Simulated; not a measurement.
**(CdS)3(CdSe)1 [0001] superlattice, started as wurtzite: from the cell to its phonons**

How does (CdS)3(CdSe)1 [0001] superlattice, started as wurtzite vibrate, and is this structure a minimum?

Calculated with an electronic-structure code; DFT PBEsol, scalar-relativistic, plane waves, PAW.

The structure was built from a prototype and need not be the compound's stable phase.

**1. The starting structure**

Symmetry: P3m1, No. 156, trigonal system. Conventional cell: a = 4.180 Å, b = 4.180 Å, c = 13.585 Å, α = 90.00°, β = 90.00°, γ = 120.00°. Nearest to Cd lie 1 S at 2.55 Å and 3 Se at 2.56 Å. Cd has 4 S at 2.55 to 2.56 Å nearest. Nearest to Cd lie 4 S at 2.55 to 2.56 Å. Cd has 1 Se at 2.55 Å and 3 S at 2.56 Å nearest. Nearest to S lie 4 Cd at 2.55 to 2.56 Å. Nearest to S lie 4 Cd at 2.55 to 2.56 Å. Farther neighbours and most contacts between anions are not listed.

**2. Rough relaxation**

The start is far from rest, so a relaxation with loose tolerances brings it close first.

input.yaml

```yaml
crystal:
  lattice:
    - [4.18, 0.0, 0.0]
    - [-2.09, 3.61999, 0.0]
    - [0.0, 0.0, 13.585]
  atoms:
    - { symbol: Cd, position: [0.333333, 0.666667, 0.0] }
    - { symbol: Cd, position: [0.666667, 0.333333, 0.25] }
    - { symbol: Cd, position: [0.333333, 0.666667, 0.5] }
    - { symbol: Cd, position: [0.666667, 0.333333, 0.75] }
    - { symbol: S, position: [0.333333, 0.666667, 0.1875] }
    - { symbol: S, position: [0.666667, 0.333333, 0.4375] }
    - { symbol: S, position: [0.333333, 0.666667, 0.6875] }
    - { symbol: Se, position: [0.666667, 0.333333, 0.9375] }
kpoints:
  mp_grid: { grid: [6, 6, 2] }
hamiltonian:
  xc: pbesol
scf:
  occupations: { method: gaussian, width: 0.1 }
output:
  forces: true
  stress: true
  eigenvalues: true
relax:
  adjacent_minimum: "off"
  f_tol: 0.05
  max_steps: 80
  cell: { stress_tol: 0.5 }
```

Launch:

```console
$ dft run input.yaml --threads 8 --pin off --max-ram 14336MiB --backend cpu --events-out ev --progress --plain --runs-dir out
```

Numbers of over 12 decimals in the logs are rounded to 6 here.

What it wrote:

```text
[...]
atoms:
    - { symbol: Cd, position: [0.333333, 0.666667, 0.00814831] }
    - { symbol: Cd, position: [0.666667, 0.333333, 0.252325] }
    - { symbol: Cd, position: [0.333333, 0.666667, 0.496950] }
    - { symbol: Cd, position: [0.666667, 0.333333, 0.741560] }
    - { symbol: S, position: [0.333333, 0.666667, 0.193783] }
    - { symbol: S, position: [0.666667, 0.333333, 0.438395] }
    - { symbol: S, position: [0.333333, 0.666667, 0.683020] }
    - { symbol: Se, position: [0.666667, 0.333333, 0.935819] }
[key lines of the parts left out:]
SCF converged after 4 iterations
Free energy (F): -40820.037423 eV
Fermi energy:    7.570117 eV
P = ⅓ Tr σ = -0.0386 GPa (-0.386 kbar)
```

Run time: 15 s. Hardware: 8 threads of Arm Neoverse V1, shared host; peak memory 0.91 GiB.

Step by step:

```csv
step,energy less that of the first step (eV),largest force component (eV/Å),pressure (GPa),volume (Å³)
1,0.0000,0.6619,-0.20,205.56
2,-0.0673,0.1430,-0.15,204.71
3,-0.0731,0.0218,-0.04,204.37
4*,-0.0729,0.0218,-0.04,204.37
```

Relaxation steps marked * repeat the geometry before them on a plane-wave basis chosen anew for their cell, so energy and pressure can jump there.

Forces are held to the 6 operations that the run works with; a distortion that breaks them can't arise in this run.

```csv
"conventional cell, symmetrised",before,after,change
a (Å),4.180,4.169,-0.3 %
b (Å),4.180,4.169,-0.3 %
c (Å),13.585,13.577,-0.1 %
volume (Å³/atom),25.70,25.55,-0.6 %
```

The atoms that moved most (Å, as changes of fractional coordinates times the final cell):

```csv
atom,dx,dy,dz,length
Cd4,0.000,0.000,-0.115,0.115
Cd1,0.000,0.000,0.111,0.111
S5,0.000,0.000,0.085,0.085
S7,0.000,0.000,-0.061,0.061
Cd3,0.000,0.000,-0.041,0.041
Cd2,0.000,0.000,0.032,0.032
Se8,0.000,0.000,-0.023,0.023
S6,0.000,0.000,0.012,0.012
```

Numbers from this step:

| Property | Result |
| --- | --- |
| pressure | -0.03863 GPa |
| volume per atom | 25.55 Å³ |
| gap on the k-mesh | 0.7332 eV |
| direct gap on mesh | 0.7332 eV |

In this step the volume went from 25.70 to 25.55 Å³/atom.

**3. Bringing the structure to rest**

The cell and atoms are relaxed, since residual forces and stress would shift the frequencies.

input.yaml

```yaml
crystal:
  lattice:
    - [4.1690015481, 0.0, 0.0]
    - [-2.0845007741, 3.6104612491, 0.0]
    - [0.0, 0.0, 13.5774180213]
  atoms:
    - { symbol: Cd, position: [0.3333333333, 0.6666666667, 0.0081483071] }
    - { symbol: Cd, position: [0.6666666667, 0.3333333333, 0.2523248944] }
    - { symbol: Cd, position: [0.3333333333, 0.6666666667, 0.496950187] }
    - { symbol: Cd, position: [0.6666666667, 0.3333333333, 0.7415600207] }
    - { symbol: S, position: [0.3333333333, 0.6666666667, 0.1937828662] }
    - { symbol: S, position: [0.6666666667, 0.3333333333, 0.4383948969] }
    - { symbol: S, position: [0.3333333333, 0.6666666667, 0.6830202435] }
    - { symbol: Se, position: [0.6666666667, 0.3333333333, 0.9358185841] }
kpoints:
  mp_grid: { grid: [6, 6, 2] }
hamiltonian:
  xc: pbesol
scf:
  occupations: { method: gaussian, width: 0.02 }
output:
  forces: true
  stress: true
  eigenvalues: true
relax:
  adjacent_minimum: "off"
  f_tol: 0.005
  max_steps: 80
  cell: { stress_tol: 0.05 }
```

What it wrote:

```text
[...]
Crystal: 8 atoms, lattice volume = 204.368 Å³
Basis set: ecut = 420 eV, 3915 PW (Γ), exchange–correlation on 60×60×192 points (8 copies of the dense FFT grid, shifted against one another)
Bands: 69, of which v1, the nominal top of the filled ones, is band 57 counted from 1 (56 counted from 0)
Symmetry: 6 space group operations
[...]
k-points: 14 of 72 (time reversal used)
[...]
atoms:
    - { symbol: Cd, position: [0.333333, 0.666667, 0.00814807] }
    - { symbol: Cd, position: [0.666667, 0.333333, 0.252241] }
    - { symbol: Cd, position: [0.333333, 0.666667, 0.496960] }
    - { symbol: Cd, position: [0.666667, 0.333333, 0.741629] }
    - { symbol: S, position: [0.333333, 0.666667, 0.193719] }
    - { symbol: S, position: [0.666667, 0.333333, 0.438436] }
    - { symbol: S, position: [0.333333, 0.666667, 0.683172] }
    - { symbol: Se, position: [0.666667, 0.333333, 0.935694] }
[key lines of the parts left out:]
SCF converged after 4 iterations
Free energy (F): -40820.037504 eV
Fermi energy:    7.576431 eV
P = ⅓ Tr σ = 0.0016 GPa (0.016 kbar)
```

It took 14 s on 8 threads; peak memory 0.92 GiB.

Little changed from the start: no atom moved by 0.005 Å and no cell edge by 0.1 %.

Numbers from this step:

| Item | Value |
| --- | --- |
| pressure | 0.001603 GPa |
| gap on the k-mesh | 0.7323 eV |
| volume per atom | 25.53 Å³ |
| direct gap on mesh | 0.7323 eV |

In this step the volume went from 25.55 to 25.53 Å³/atom.

**4. Tight relaxation**

Phonons need a cell at rest on their own settings, so the relaxation is repeated with tight tolerances on forces and stress, using the mesh and the filling of the phonon run that follows.

input.yaml

```yaml
crystal:
  lattice:
    - [4.1669385737, 0.0, 0.0]
    - [-2.0834692869, 3.6086746608, 0.0]
    - [0.0, 0.0, 13.5808578954]
  atoms:
    - { symbol: Cd, position: [0.3333333333, 0.6666666667, 0.0081480714] }
    - { symbol: Cd, position: [0.6666666667, 0.3333333333, 0.2522413191] }
    - { symbol: Cd, position: [0.3333333333, 0.6666666667, 0.4969598786] }
    - { symbol: Cd, position: [0.6666666667, 0.3333333333, 0.7416293789] }
    - { symbol: S, position: [0.3333333333, 0.6666666667, 0.1937190497] }
    - { symbol: S, position: [0.6666666667, 0.3333333333, 0.4384358857] }
    - { symbol: S, position: [0.3333333333, 0.6666666667, 0.6831720244] }
    - { symbol: Se, position: [0.6666666667, 0.3333333333, 0.9356943921] }
kpoints:
  mp_grid: { grid: [6, 6, 2] }
hamiltonian:
  xc: pbesol
scf:
  occupations: { method: fixed }
output:
  forces: true
  stress: true
  eigenvalues: true
relax:
  adjacent_minimum: "off"
  f_tol: 0.001
  max_steps: 60
  cell: { stress_tol: 0.01 }
```

What it wrote:

```text
[...]
Crystal: 8 atoms, lattice volume = 204.217 Å³
Basis set: ecut = 420 eV, 3915 PW (Γ), exchange–correlation on 60×60×192 points (8 copies of the dense FFT grid, shifted against one another)
Bands: 69, of which v1, the nominal top of the filled ones, is band 57 counted from 1 (56 counted from 0)
Symmetry: 6 space group operations
[...]
k-points: 14 of 72 (time reversal used)
[...]
atoms:
    - { symbol: Cd, position: [0.333333, 0.666667, 0.00814756] }
    - { symbol: Cd, position: [0.666667, 0.333333, 0.252238] }
    - { symbol: Cd, position: [0.333333, 0.666667, 0.496953] }
    - { symbol: Cd, position: [0.666667, 0.333333, 0.741611] }
    - { symbol: S, position: [0.333333, 0.666667, 0.193728] }
    - { symbol: S, position: [0.666667, 0.333333, 0.438443] }
    - { symbol: S, position: [0.333333, 0.666667, 0.683174] }
    - { symbol: Se, position: [0.666667, 0.333333, 0.935707] }
[key lines of the parts left out:]
SCF converged after 6 iterations
Free energy (F): -40820.037504 eV
Fermi energy:    7.209844 eV
P = ⅓ Tr σ = -0.0003 GPa (-0.003 kbar)
```

The job ended after 12 s (8 threads; peak memory 0.92 GiB).

Little changed from the start: no atom moved by 0.005 Å and no cell edge by 0.1 %.

Numbers from this step:

```
pressure           : -3.43e-4 GPa
gap on the k-mesh  : 0.7320 eV
direct gap on mesh : 0.7320 eV
```

The largest force component left is 0.80 meV/Å and the pressure is 0.000 GPa, within the tolerances set. The cell now holds 25.53 Å³/atom.

**5. Zone-centre response**

The zone centre is the only wavevector solved here; it holds the modes that light can see, as far as symmetry allows. The response to a homogeneous field gives the Born charges and the dielectric tensor, and its change with displacement the Raman tensors.

input.yaml

```yaml
crystal:
  lattice:
    - [4.166991296, 0.0, 0.0]
    - [-2.083495648, 3.6087203197, 0.0]
    - [0.0, 0.0, 13.5809899726]
  atoms:
    - { symbol: Cd, position: [0.3333333333, 0.6666666667, 0.0081475595] }
    - { symbol: Cd, position: [0.6666666667, 0.3333333333, 0.2522380308] }
    - { symbol: Cd, position: [0.3333333333, 0.6666666667, 0.4969527637] }
    - { symbol: Cd, position: [0.6666666667, 0.3333333333, 0.7416108483] }
    - { symbol: S, position: [0.3333333333, 0.6666666667, 0.1937277418] }
    - { symbol: S, position: [0.6666666667, 0.3333333333, 0.4384427867] }
    - { symbol: S, position: [0.3333333333, 0.6666666667, 0.6831737187] }
    - { symbol: Se, position: [0.6666666667, 0.3333333333, 0.9357065504] }
kpoints:
  mp_grid: { grid: [6, 6, 2] }
hamiltonian:
  xc: pbesol
scf:
  occupations: { method: fixed }
output:
  eigenvalues: true
phonons:
  method: dfpt
  dielectric: true
  rigid_motions: translations
  raman: true
```

What it wrote:

```text
Engine: dft, aarch64-unknown-linux-gnu
Pseudopotentials: kind: paw
Pseudopotential: Cd, paw, valence charge 20, recommended cutoff 420 eV (normal), Cd.paw
Pseudopotential: S, paw, valence charge 6, recommended cutoff 420 eV (normal), S.paw
Pseudopotential: Se, paw, valence charge 16, recommended cutoff 420 eV (normal), Se.paw
Functional definition: PBEsol
  exchange = pbesol_x
  correlation = pbesol_c
Crystal: 8 atoms, lattice volume = 204.224 Å³
Basis set: ecut = 420 eV, 3915 PW (Γ), exchange–correlation on 60×60×192 points (8 copies of the dense FFT grid, shifted against one another)
Bands: 69, of which v1, the nominal top of the filled ones, is band 57 counted from 1 (56 counted from 0)
Symmetry: 6 space group operations
k-points: 26 of 72 (irreducible under 2 space group operations, time reversal used)
Non-local potential: Cd, projectors of the file, l = 0: 3, l = 1: 2, l = 2: 2, l = 3: 1
Non-local potential: S, projectors of the file, l = 0: 2, l = 1: 2, l = 2: 2
Non-local potential: Se, projectors of the file, l = 0: 2, l = 1: 2, l = 2: 3, l = 3: 1
PAW form: soft (Blöchl's): semilocal exchange-correlation on the pseudo side does not see the compensation charge
PAW frozen core: Cd, regenerated for the run's functional, and the local potential with it (the file was generated under x = pbe(κ = 0.804, μ = 0.219515), c = pbe(β = 0.066725))
PAW frozen core: S, regenerated for the run's functional, and the local potential with it (the file was generated under x = pbe(κ = 0.804, μ = 0.219515), c = pbe(β = 0.066725))
PAW frozen core: Se, regenerated for the run's functional, and the local potential with it (the file was generated under x = pbe(κ = 0.804, μ = 0.219515), c = pbe(β = 0.066725))
PAW one-centre angular grid: Cd, 590 points (default); XC on 64 Gauss nodes
PAW one-centre angular grid: S, 110 points (default); XC on 64 Gauss nodes
PAW one-centre angular grid: Se, 590 points (default); XC on 64 Gauss nodes
Initial density: superposition of atomic densities (neutral atoms: chi_scale 0, normalization atom), corrected by the library's trained network
Initial wavefunctions: pseudopotential atomic-orbital guess
Functional: x = pbesol(κ = 0.804, μ = 0.123457), c = pbesol(β = 0.046)
SCF iter   1: F=—  HF=-40820.056545 eV  |F-HF|=—  |Δ(HF+E_count)|=         —  Δρ=4.97e-3  dr2=6.81e-2  ethr=1.77e-3  ⟨swp⟩=5.0  Hψ=5380  notcnv=0  defer=251
preconditioner: auto → Resta (q_TF=auto, 2.476 Å⁻¹)  ε∞=4.7  [insulator: Δε(μ)=0.708 eV  Ē_g=11.489 eV  n_scr=52 (ndim 8)  ℏωp=22.0 eV  f_vac=0.147  ε∞_Penn≈4.7]
SCF iter   2: F=—  HF=-40820.040255 eV  |F-HF|=—  |Δ(HF+E_count)|=   1.63e-2  Δρ=1.87e-3  dr2=1.13e-2  ethr=5.98e-5  ⟨swp⟩=3.0  Hψ=3068  notcnv=0  defer=260
[...]
site 3:
[...]
site 4:
[...]
site 5:
[...]
site 6:
[...]
site 7:
[...]
--- Phonons (Γ-DFPT): 16 representative perturbations + reference, on 26 of 72 k-points (Σ response iterations 59) ---
  k mesh reduced under 2 symmetry operations, with k and −k counted as one. Each operation leaves every solved perturbation unchanged. A smaller set is not considered because the run solves the response to a homogeneous field
  ASR residual: 5.923e-5 → 0.000e0 eV/Å²; symmetrization residual: 2.005e-5 eV/Å²
  ASR residual per site (eV/Å²): 9.31e-6 2.26e-5 2.60e-5 2.00e-5 5.92e-5 1.29e-5 3.82e-5 4.02e-5
  Γ frequencies (cm⁻¹): 0.00 0.00 0.00 29.83 29.83 34.09 34.09 40.59 40.59 91.31 96.24 130.58 179.19 179.19 185.51 232.16 232.16 236.73 236.73 241.60 241.60 247.01 288.26 291.21
  ε∞ (high-frequency dielectric tensor):
[...]
ε⁰ (static dielectric tensor: ions relaxed, cell fixed):
[...]
ε⁰ − ε∞ (ionic part):
[...]
softest optical mode at Γ: 29.83 cm⁻¹; the repairs (sum rule, projections) moved no ω² at Γ by more than (2.14 cm⁻¹)²
  Born effective charges Z* (e; rows j = field, columns β = displacement):
[...]
site 4:
[...]
site 5:
[...]
site 6:
[...]
site 7:
[...]
Z* charge neutrality: 3.417e-2 e pre-enforcement
  solved inside a basis spanned on kpoints, on 18×18×6 k-points transformed towards the longest dipole: ε∞ is read to err by 3.5e-2, Z* by 3.7e-2 e (field_mesh: kpoints solves on kpoints); Z* is corrected for what the basis lacks
  optical modes at Γ without the LO–TO term, one row a degenerate level:
      ω (cm⁻¹)  modes    IR ((D/Å)²/amu)
[...]
optical modes at Γ + LO–TO along q̂ = [1.0000, 0.0000, 0.0000]:
      ω (cm⁻¹)  modes    IR ((D/Å)²/amu)
[...]
optical modes at Γ + LO–TO along q̂ = [0.0000, 1.0000, 0.0000]:
      ω (cm⁻¹)  modes    IR ((D/Å)²/amu)
[...]
optical modes at Γ + LO–TO along q̂ = [0.0000, 0.0000, 1.0000]:
      ω (cm⁻¹)  modes    IR ((D/Å)²/amu)
[...]
241.60      2             0.7999
        284.80      1            13.9719
        288.32      1             0.2431
        291.39      1             0.4825
Error: memory limit exceeded: the `dfpt response` phase needs 16.86 GiB against the run's memory maximum of 14.00 GiB; largest carriers: field second order 6.65 GiB, field directions in a basis 4.21 GiB, scf state 2.95 GiB, field second order work 1.13 GiB, field response work arrays 0.48 GiB; wavefunction blocks cannot be spilled: a `phonons` calculation is not among those that spill (`scf`, `evaluate`, and `md` and `relax` at a fixed cell)
with nothing else changed it takes a maximum of at least 16.87 GiB, with nothing to spare, and 18.55 GiB leaves up to a tenth: --max-ram 18.55GiB where that set the maximum, else more of the term that did, and with no share typed, where 18.55 GiB is over 0.88 of the host's memory or its container's limit, a share of 0.88 or more that holds the maximum too (--max-ram-frac F), where one does; The budget is ten eleventh [...]
The harmonic force constants that this run solved are whole in <dir>
[key lines of the parts left out:]
SCF converged after 11 iterations
Free energy (F): -40820.037504 eV
Fermi energy:    7.209844 eV
```

Wall time 11 min (8 threads); peak memory 9.2 GiB.

In the SCF lines HF is the Harris–Foulkes energy and dr2 the Hartree energy of the density residual, in eV; the loop may stop once dr2 is under the threshold and the program's other checks hold. Hψ counts applications of the Hamiltonian.

The run ended with an error after its SCF cycle had converged; no result of it is taken.

The program's message: “memory limit exceeded: the `dfpt response` phase needs 16.86 GiB against the run's memory maximum of 14.00 GiB; largest carriers: field second order 6.65 GiB, field directions in a basis 4.21 GiB, scf …”

[end of part 1 of 2]

[Logs are printed without paths, hosts, clocks, repeated set-up lines and the standing remarks that a program may print on its own settings, such as how far it seeks lower states.]

[Hosts, paths, dates, database ids (printed as entryN), source tags and the programs' standing remarks are cut or masked in the printed files.]
